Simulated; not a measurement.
# Shift of the gap of a 1T-PtS₂/Ga₂S₃ bilayer in a field along the normal

I want to know how strongly a gate can tune this bilayer. 1T-PtS₂ lies below and a ferroelectric α-Ga₂S₃ layer above, in AA′ stacking. The conduction edge belongs to the lower sheet and the valence edge to the upper one, so a voltage between the sheets acts directly on the gap, and with it on the energy of light emitted across the interface. I have a full calculation of the bilayer in a field, and I want to see whether the spacing and the screening of the separate sheets already account for its slope.

The Ga₂S₃ layer was built from a structure type and relaxed. I treat it as a hypothetical material.

## Voltage between the mid-planes

I count the field $F_0$ in the vacuum as positive upwards. An electron has negative charge, so its energy rises by $eF_0$ per unit height. With no screening, the upper sheet's levels would rise by $eF_0d$ against the lower ones.

Each sheet polarises and takes back part of this. Its induced dipole per area is $\alpha F_0/A$, and a dipole layer carries a voltage step equal to that density divided by $\varepsilon_0$:

$$F_0\ell,\qquad \ell=\frac{\alpha}{\varepsilon_0A}.$$

I use $\alpha$ of the free sheets. A uniform dipole layer makes no field outside itself, so each sheet still feels $F_0$ when the other is present. This neglects the change in response where the two electron clouds touch.

The path from mid-plane to mid-plane crosses half of each sheet, and I assign it half of each step. Inversion symmetry justifies this for free PtS₂. The polar Ga₂S₃ layer has no such symmetry, so there it is an approximation. The upper levels then rise against the lower ones by

$$\Delta U=eF_0\,d_{\rm eff},\qquad d_{\rm eff}=d-\frac{\ell_a+\ell_b}{2}.$$

If each edge state sits wholly in its own sheet, centred on the mid-plane, an upward field lifts the valence edge towards the conduction edge:

$$\frac{dE_g}{dF_0}=-e\,d_{\rm eff}.$$

The permanent dipole of the ferroelectric layer is already contained in the zero-field gap and does not enter this slope. Two limits look right: without polarisation the full $d$ remains, and if the sheets screened the whole path the gap would not move.

| quantity | symbol | value | unit | origin |
| --- | --- | --- | --- | --- |
| gap of the bilayer without field | $E_g(0)$ | 0.7852 | eV | computed [1] |
| distance between the mid-planes of the sheets | $d$ | 7.796 | Å | computed [1] |
| dipole of a cell per unit field along the normal, free 1T-PtS₂ monolayer, atoms held, small fields | $\alpha_a$ | 0.2678 | e Å²/V | computed [2] |
| area of its cell | $A_a$ | 10.86 | Å² | computed [2] |
| dipole of a cell per unit field along the normal, free alpha-Ga₂S₃ ferroelectric layer monolayer, atoms held, small fields | $\alpha_b$ | 0.4659 | e Å²/V | computed [2] |
| area of its cell | $A_b$ | 11.25 | Å² | computed [2] |
| field in the vacuum (D/ε₀), positive upwards | $F_0$ | −0.1 | V/Å | chosen condition |
| share of the upper sheet in the states just inside the valence edge, from the broadened local density of states | $w_v$ | 1.0 | – | computed [1] |
| the same at the conduction edge | $w_c$ | 0.0093 | – | computed [1] |
| gap of the free 1T-PtS₂ sheet | $E_{g,a}$ | 1.821 | eV | computed [1] |
| gap of the free alpha-Ga₂S₃ ferroelectric layer sheet | $E_{g,b}$ | 1.772 | eV | computed [1] |
| area of the bilayer's cell | $A_s$ | 11.08 | Å² | computed [1] |

[1] Computed: unnamed code, plane-wave DFT, PBE-D3(BJ), built-in PAW.

[2] Computed: unnamed code, plane-wave DFT, PBE-D3(BJ), built-in PAW; response to a field along the normal, atoms held.

Constants: $\varepsilon_0$ = 8.8542×10⁻¹² F/m; $e$ = 1.6022×10⁻¹⁹ C.

## Numbers

With lengths in ångströms and charge in units of $e$, the vacuum permittivity is

$$\tilde\varepsilon_0=\frac{8.8542\times10^{-12}}{1.6022\times10^{-19}}\times10^{-10}=0.005526\ e/(\mathrm{V\,Å}).$$

The screening lengths follow:

$$\ell_a=\frac{0.2678}{0.005526\times10.86}=4.462\ \mathrm{Å},$$

$$\ell_b=\frac{0.4659}{0.005526\times11.25}=7.494\ \mathrm{Å}.$$

The units work out, since $e\,\mathrm{Å^2/V}$ divided by $e/(\mathrm{V\,Å})$ and by $\mathrm{Å^2}$ leaves Å. The screened spacing is

$$d_{\rm eff}=7.796-\frac{4.462+7.494}{2}=1.82\ \mathrm{Å},$$

which gives

$$\frac{dE_g}{dF_0}=-1.82\ \mathrm{eV\ per\ V/Å}.$$

The effective permittivity for this shift is

$$\varepsilon_{\rm eff}=\frac{d}{d_{\rm eff}}=\frac{7.796}{1.82}=4.28.$$

This also tells me how much the centring of the states matters. The mean field along the path is about a quarter of $F_0$, and it should be weaker still inside the sheets, because the space between them is screened least. A state lying 1 Å off its mid-plane should therefore change the slope by no more than roughly 0.2 eV per V/Å.

For a downward field of 0.1 V/Å the gap should widen to

$$E_g(F_0)=0.7852+(-1.82)(-0.1000)=0.967\ \mathrm{eV}.$$

Extended in the other direction, the straight line closes the gap at

$$F_c=\frac{0.7852}{1.82}=0.431\ \mathrm{V/Å}.$$

I can also drop the assumption of complete confinement. An edge state with share $w$ in the upper sheet follows that sheet's shift in proportion to $w$, so

$$\left(\frac{dE_g}{dF_0}\right)'=e\,d_{\rm eff}(w_c-w_v)=1.82\,(0.0093-1.0)=-1.80\ \mathrm{eV\ per\ V/Å}.$$

The shares themselves show that the edges are confined; I do not have to infer it from the slope.

| step | symbol | value | unit |
| --- | --- | --- | --- |
| vacuum permittivity in e/(V Å) | $\tilde\varepsilon_0$ | 0.005526 | e/(V Å) |
| screening length of 1T-PtS₂ | $\ell_a$ | 4.462 | Å |
| screening length of alpha-Ga₂S₃ ferroelectric layer | $\ell_b$ | 7.494 | Å |
| screened spacing | $d_{eff}$ | 1.82 | Å |
| effective permittivity | $\varepsilon_{eff}$ | 4.28 | – |
| change of the gap per unit field | $dE_g/dF_0$ | −1.82 | eV per V/Å |
| gap at the chosen field | $E_g(F_0)$ | 0.967 | eV |
| field at which the straight line would close the gap | $F_c$ | 0.431 | V/Å |
| slope with the edge states spread over both sheets | $(dE_g/dF_0)'$ | −1.80 | eV per V/Å |

## Against the full calculation

The reference is a plane-wave DFT calculation (PBE-D3(BJ)) of the whole bilayer in the field, with atoms held.

Computed gap of the bilayer against the field (computed: unnamed code, plane-wave DFT, PBE-D3(BJ), built-in PAW; response to a field along the normal, atoms held):

| F₀ (V/Å) | gap (eV) |
| --- | --- |
| −0.1000 | 0.9669 |
| 0 | 0.7852 |
| 0.1000 | 0.6058 |

I take its slope as the gap at +0.1 V/Å minus the gap at −0.1 V/Å, divided by 0.2 V/Å.

| quantity | estimate | reference | unit | estimate less reference |
| --- | --- | --- | --- | --- |
| slope of the gap; reference: difference quotient of the tabulated gaps at -0.1 and 0.1 V/Å | −1.82 | −1.81 (a) | eV per V/Å | −0.010 (−0.6 %) |
| gap at the chosen field | 0.967 | 0.967 (a) | eV | 0 |
| slope weighted by the shares | −1.80 | −1.81 (a) | eV per V/Å | +0.010 (+0.6 %) |

(a) Full calculation, as in [2].

Both estimates of the slope agree with the reference. The computed gap changes by about 0.18 eV on either side, but by about one per cent more on the downward side than on the upward one, so the reference is itself slightly curved. That is as large as the difference between my two estimates, and I cannot choose between them on this evidence.

The gap at −0.1 V/Å is not a second test: it starts from the computed zero-field gap, and the same run enters the reference slope.

One cancellation helps. The bilayer's cell is larger than that of free PtS₂ and smaller than that of free Ga₂S₃. With $\alpha$ per cell unchanged, the common cell would lower $\ell_a$ and raise $\ell_b$, each by about 0.1 Å, and their sum would hardly move.

So the answer at this level is that the gap narrows by about 0.18 eV for each 0.1 V/Å of upward vacuum field, and widens as fast for a downward one.

## How far I would trust it

The agreement supports the electrostatics for fixed atoms, but not to within one per cent. In the full calculation the bilayer polarises about 1% more than the two free sheets together. If that extra response lies between the mid-planes, it lowers the slope's magnitude by several per cent, and edge states off their mid-planes can shift it by as much. The very small miss is therefore partly luck. In a steady gate field the ions move too, which increases the screening and makes the slope smaller in magnitude. If ionic motion raised $\ell_b$ by a tenth, the slope would lose about a fifth. A strong field against the polarisation might also switch the ferroelectric layer, and the zero-field gap would then no longer be the right starting point.

I would not read $F_c$ as a prediction. It lies far outside the tabulated fields, and PBE usually makes gaps too small, so the real closing field is probably larger. The line can end earlier if another valley or a vacuum state takes over an edge. On the downward side it must also end when the gap approaches those of the single sheets, near 1.8 eV.

The limiting input is the screening, above all $\alpha_b$, because $d_{\rm eff}$ is what remains after about 6 Å has been taken from nearly 8 Å. The slope's magnitude changes by half of any change in either $\ell$, with opposite sign, and by the whole of any change in $d$. An error of 3% in both screening lengths moves it by about a tenth; 0.1 Å in the spacing moves it by about one part in twenty.

Wall times in the study that this comes from, which may hold more runs than are used here (PBE-D3(BJ), k-mesh 18×18×1, cutoff 420 eV), on shared hosts:

| run | formula | atoms | hardware | runs | wall time |
| --- | --- | --- | --- | --- | --- |
| SCF, bands and DOS | Ga2PtS5 | 8 | 2 threads of Intel Xeon at 2.50GHz (Skylake/Cascade Lake) | 1 | 1.8 min |
| SCF and bands | Ga2PtS5 | 8 | 2 threads of Intel Xeon at 2.50GHz (Skylake/Cascade Lake) | 2 | 2 to 2.1 min each |
| SCF, bands and DOS | PtS2 | 3 | 2 threads of Arm Neoverse V2 | 2 | 25 to 27 s each |
| SCF and bands | PtS2 | 3 | 2 threads of Arm Neoverse V2 | 4 | 18 s each |
| SCF, bands and DOS | Ga2S3 | 5 | 2 threads of Arm Neoverse V1 | 1 | 27 s |
| SCF and bands | Ga2S3 | 5 | 2 threads of Arm Neoverse V1 | 2 | 28 to 29 s each |
